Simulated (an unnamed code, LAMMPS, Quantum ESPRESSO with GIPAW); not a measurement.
# Si3Al4Sr2K4O16: from melt to NMR spectrum, part 3 of 3

LAMMPS, the unnamed code and Quantum ESPRESSO with GIPAW; PBE.

So far. Step 3 (Electric field gradients): The largest coupling is 83.7 MHz, on Sr8 (Sr[6]).

### Step 6. Sites, surroundings and shifts

A spectrum shows classes of sites and no single atoms, so each atom is labelled by its neighbours.

Shifts follow from reference lines fitted to measured solids with this functional and these files. 29Si: δ = (307.6 − σ) / 1.246, zero at TMS, fitted to 11 measured sites in Al2Si2O5(OH)4, Al2SiO5, BaSiO3, Li2Si2O5, LiAlSi2O6, Mg3Si4O10(OH)2, Na2Si2O5, SiO2 and SrLi2SiO4 and others, with a scatter of 1.4 ppm (standard error over the points kept); 27Al: δ = (560.1 − σ) / 0.902, zero at aqueous Al3+, fitted to 7 measured sites in Al2O3, Al2PO4(OH)3, Al2SiO5, AlOOH, AlPO4 and Na2Al2B2O7, with a scatter of 4.0 ppm (standard error over the points kept). Those crystals were relaxed in atoms and cell by the unnamed code on the PAW set used for this model (soft_1). The σ that goes into the lines is σ_iso plus the shape term of a spherical sample, 7.7 ppm here. The silicon line rests on four-coordinate oxides alone. Of the shifts, all of 27Al (fitted from 12.6 to 70.3 ppm) lie beyond the fitted range, where the error can exceed the scatter.

The shieldings hold no macroscopic shape term. Neighbours count within bond cut-offs, each next neighbour once, also across a shared edge; Qn counts bridges to any network cation, and angles are those at anions between two network cations; modifiers count anions within a fixed reach (Li 2.6, Na and Ca 3.0, Sr 3.2, Ba 3.4, K 3.45 Å to O), and bonds to H stay out of an anion's mean; (×n) marks like atoms. Qn is a tetrahedron with n bridging anions; a number in brackets is a coordination number. C_Q is for 27Al, 17O, 39K and 87Sr.

```tsv
atom	surroundings	further	mean bond (Å)	bridge angle (°)	σ_iso (ppm)	span (ppm)	δ_iso (ppm)	C_Q (MHz)	η_Q
Si1	Q4	next 2 Al, 2 Si	1.648	133	406.3	46.5	-85.4	-	-
Si2	Q3	next 2 Al, 1 Si	1.653	143	405.4	63.5	-84.7	-	-
Si3	Q3	next 2 Al, 1 Si	1.646	141	407.1	130.1	-86.1	-	-
Al4	Al[4]	next 1 Al, 2 Si	1.803	125	483.0	63.3	76.8	-7.77	0.49
Al5	Al[4]	next 2 Al, 2 Si	1.770	135	487.5	53.0	71.9	7.23	0.70
Al6	Al[4]	next 3 Al	1.793	127	470.7	93.2	90.5	-11.73	0.65
Al7	Al[4]	next 2 Al, 2 Si	1.774	137	485.9	43.6	73.6	6.29	0.94
Sr8	Sr[6]	-	2.643	-	2826	372	-	83.7	0.60
Sr9	Sr[6]	-	2.710	-	2957	260	-	72.9	0.76
K10	K[6]	-	2.763	-	1126.4	76.0	-	-6.40	0.89
K11	K[5]	-	2.762	-	1153.1	106.6	-	-6.60	0.91
K12	K[7]	-	2.915	-	1135.1	116.1	-	-6.74	0.97
K13	K[7]	-	3.013	-	1173.5	86.0	-	5.81	0.66
O14	bridging Al-O-Si	near 3 K	1.742	125	183.3	55.6	-	-4.17	0.38
O15	bridging Si-O-Si	near 2 K, 1 Sr	1.696	133	168.4	52.9	-	-4.88	0.41
O16	bridging Al-O-Al	near 2 K, 1 Sr	1.795	118	188.4	25.4	-	2.20	0.93
O17	bridging Al-O-Si	near 2 K	1.723	126	196.0	39.7	-	-3.84	0.46
O18	non-bridging Si-O	near 1 K, 2 Sr	1.627	-	109.4	52.8	-	-3.00	0.45
O19	non-bridging Al-O	near 1 K, 2 Sr	1.767	-	39.3	163.2	-	-2.04	0.33
O20	non-bridging Al-O	near 2 K, 1 Sr	1.718	-	62.6	149.5	-	-1.71	0.30
O21	bridging Al-O-Al	near 2 K	1.758	129	192.2	8.0	-	-2.25	0.39
O22	bridging Al-O-Al	near 1 K, 1 Sr	1.799	135	167.0	41.9	-	-2.41	0.14
O23	bridging Al-O-Si	near 1 Sr	1.728	128	189.2	48.3	-	-3.87	0.30
O24	bridging Si-O-Si	near 1 K	1.668	145	184.6	77.2	-	-6.13	0.19
O25	bridging Al-O-Al	near 1 Sr	1.778	129	171.0	103.5	-	-2.33	0.82
O26	bridging Al-O-Si	near 1 K, 1 Sr	1.732	134	179.7	47.2	-	-3.93	0.43
O27	non-bridging Si-O	near 3 K	1.580	-	136.4	90.7	-	-2.61	0.38
O28	bridging Al-O-Si	near 2 K	1.694	156	189.4	58.4	-	-4.50	0.40
O29	bridging Al-O-Si	near 2 K, 1 Sr	1.715	160	187.0	51.2	-	-4.47	0.14
```

Gathered by surroundings (P_Q = |C_Q| (1 + η²/3)^½):

```tsv
nucleus	surroundings	atoms	scale	mean (ppm)	range (ppm)	mean P_Q (MHz)
29Si	Q3	2	δ_iso	-85.4	-86.1 to -84.7	-
29Si	Q4	1	δ_iso	-85.4	-	-
27Al	Al[4]	4	δ_iso	78.2	71.9 to 90.5	8.89
17O	non-bridging Al-O	2	σ_iso	51.0	39.3 to 62.6	1.91
17O	non-bridging Si-O	2	σ_iso	122.9	109.4 to 136.4	2.89
17O	bridging Si-O-Si	2	σ_iso	176.5	168.4 to 184.6	5.59
17O	bridging Al-O-Al	4	σ_iso	179.7	167.0 to 192.2	2.45
17O	bridging Al-O-Si	6	σ_iso	187.4	179.7 to 196.0	4.22
39K	K[6]	1	σ_iso	1126.4	-	7.21
39K	K[5]	1	σ_iso	1153.1	-	7.46
39K	K[7]	2	σ_iso	1154.3	1135.1 to 1173.5	6.97
87Sr	Sr[6]	2	σ_iso	2891	2826 to 2957	84.13
```

Simulated spectrum: 29Si MAS at 25 kHz, 7.05 T (59.7 MHz), lines broadened by 4 ppm; rigid lattice, with dipolar and J couplings left out.

δ (ppm), intensity and a bar:
```
    -68.6       0.00 
    -69.6       0.00 
    -70.5       0.00 
    -71.5       0.00 
    -72.5       0.01 
    -73.4       0.01 
    -74.4       0.01 
    -75.3       0.01 
    -76.3       0.01 
    -77.3       0.01 
    -78.2       0.02 
    -79.2       0.02 #
    -80.1       0.04 #
    -81.1       0.09 ###
    -82.1       0.20 ######
    -83.0       0.43 #############
    -84.0       0.73 ######################
    -84.9       0.97 #############################
    -85.4       1.00 ##############################
    -85.9       0.96 #############################
    -86.9       0.72 ######################
    -87.8       0.42 ############
    -88.8       0.20 ######
    -89.7       0.08 ##
    -90.7       0.04 #
    -91.7       0.02 #
    -92.6       0.02 
    -93.6       0.01 
    -94.5       0.01 
    -95.5       0.01 
    -96.4       0.01 
    -97.4       0.01 
    -98.4       0.01 
    -99.3       0.00 
   -100.3       0.00 
   -101.2       0.00 
   -102.1       0.00
```

Well-separated maxima, weaker and overlapping ones left out (ppm: height): -85.4: 1.00.

Simulated spectrum: 27Al fast MAS, 20 T (222.1 MHz), central transition to second order, lines broadened by 4 ppm; rigid lattice, with dipolar and J couplings and satellite transitions left out.

δ (ppm), intensity and a bar:
```
    107.5       0.00 
    105.2       0.00 
    102.9       0.00 
    100.7       0.00 
     98.4       0.00 
     96.1       0.00 
     93.8       0.00 
     91.5       0.01 
     89.3       0.04 #
     87.0       0.06 ##
     84.7       0.07 ##
     82.4       0.08 ##
     80.1       0.10 ###
     77.9       0.14 ####
     75.6       0.27 ########
     73.3       0.48 ##############
     71.0       0.70 #####################
     68.8       0.91 ###########################
     67.0       1.00 ##############################
     66.5       0.99 ##############################
     64.2       0.76 #######################
     61.9       0.50 ###############
     59.6       0.28 ########
     57.4       0.16 #####
     55.1       0.09 ###
     52.8       0.05 #
     50.5       0.03 #
     48.2       0.02 #
     46.0       0.01 
     43.7       0.00 
     41.4       0.00 
     39.1       0.00 
     36.9       0.00 
     34.6       0.00 
     32.3       0.00 
     30.0       0.00 
     27.9       0.00
```

Well-separated maxima, weaker and overlapping ones left out (ppm: height): 67.0: 1.00.

### Step 7. Summary of results

| Item | Value |
| --- | --- |
| non-bridging anions per network cation | 0.57 |
| 29Si in Q3 | 2 atoms, mean δ_iso -85.4 ppm |
| 29Si in Q4 | 1 atom, mean δ_iso -85.4 ppm |
| 27Al, Al with 4 neighbours | 4 atoms, mean δ_iso 78.2 ppm, mean P_Q 8.89 MHz |
| 17O, non-bridging Al-O | 2 atoms, mean σ_iso 51.0 ppm, mean P_Q 1.91 MHz |
| 17O, non-bridging Si-O | 2 atoms, mean σ_iso 122.9 ppm, mean P_Q 2.89 MHz |
| 17O, bridging Si-O-Si | 2 atoms, mean σ_iso 176.5 ppm, mean P_Q 5.59 MHz |
| 17O, bridging Al-O-Al | 4 atoms, mean σ_iso 179.7 ppm, mean P_Q 2.45 MHz |
| 17O, bridging Al-O-Si | 6 atoms, mean σ_iso 187.4 ppm, mean P_Q 4.22 MHz |
| 39K, K with 6 neighbours | 1 atom, mean σ_iso 1126.4 ppm, mean P_Q 7.21 MHz |
| 39K, K with 5 neighbours | 1 atom, mean σ_iso 1153.1 ppm, mean P_Q 7.46 MHz |
| 39K, K with 7 neighbours | 2 atoms, mean σ_iso 1154.3 ppm, mean P_Q 6.97 MHz |
| 87Sr, Sr with 6 neighbours | 2 atoms, mean σ_iso 2891 ppm, mean P_Q 84.13 MHz |

The 29 atoms fall into 12 classes of surroundings; 29Si covers δ_iso -86.1 to -84.7 ppm over Q3 and Q4. The mean 29Si shift doesn't fall clearly at every step from Q3 to Q4 here (-0.1 ppm per bridge), as the usual order would have it; the classes hold few atoms. Non-bridging oxygens have smaller couplings than bridging ones (mean P_Q 2.4 against 3.9 MHz), as their bonds to the modifiers are more ionic. Al-O-Si bridges have a mean P_Q of 4.2 MHz and Si-O-Si bridges 5.6 MHz, the drop that parts them in ¹⁷O MQMAS. The cell grew by 14.2 % in volume. The shares of structural units belong to this one small cell, cooled at 20 K/ps, and are not those of a real glass; strain and the lack of motion tend to raise C_Q of tetrahedral and modifier sites. Non-bridging oxygen on aluminium is rare in real glasses unless modifiers are in large excess, and a fast quench makes more of it. In tests on four oxide crystals this set-up gave field gradients 4 to 9 % above those of a second PAW code at oxygen, and 6 % below at Al in corundum. Semilocal functionals place the empty d states of Sr too low, which deshields neighbouring O and F too much. The k mesh (2×2×2, shifted) is coarse and was not converged for this cell.

Wall times in the study that this comes from, which may hold more runs than are used here (K4Sr2Al4Si3O16, 29 atoms), on shared hosts:

| program | run | level | k-mesh | cutoff | hardware | wall time |
| --- | --- | --- | --- | --- | --- | --- |
| unnamed code | cell relaxation | PBE | 2×2×2 | 420 eV | 4 threads of Arm Neoverse V1 | 3.3 min |
| unnamed code | SCF and fields at the nuclei | PBE | 2×2×2 | 420 eV | 4 threads of Arm Neoverse V1 | 18 s |

Each time is that of one step. Some steps read the files of earlier runs, which need not all be listed here.

[Banner, clock, file and message-heading lines were taken out of the pw.x and gipaw.x logs.]

[Logs are printed without paths, hosts, clocks, repeated set-up lines and the standing remarks that a program may print on its own settings, such as how far it seeks lower states.]

[Hosts, paths, dates, database ids (printed as entryN), source tags and the programs' standing remarks are cut or masked in the printed files.]

[Where a shifted k mesh is named, it is that of the shielding runs; field gradients and relaxations by the unnamed code can have run on the unshifted mesh.]

[This study's Quantum ESPRESSO runs used a patched development version (8.0dev).]
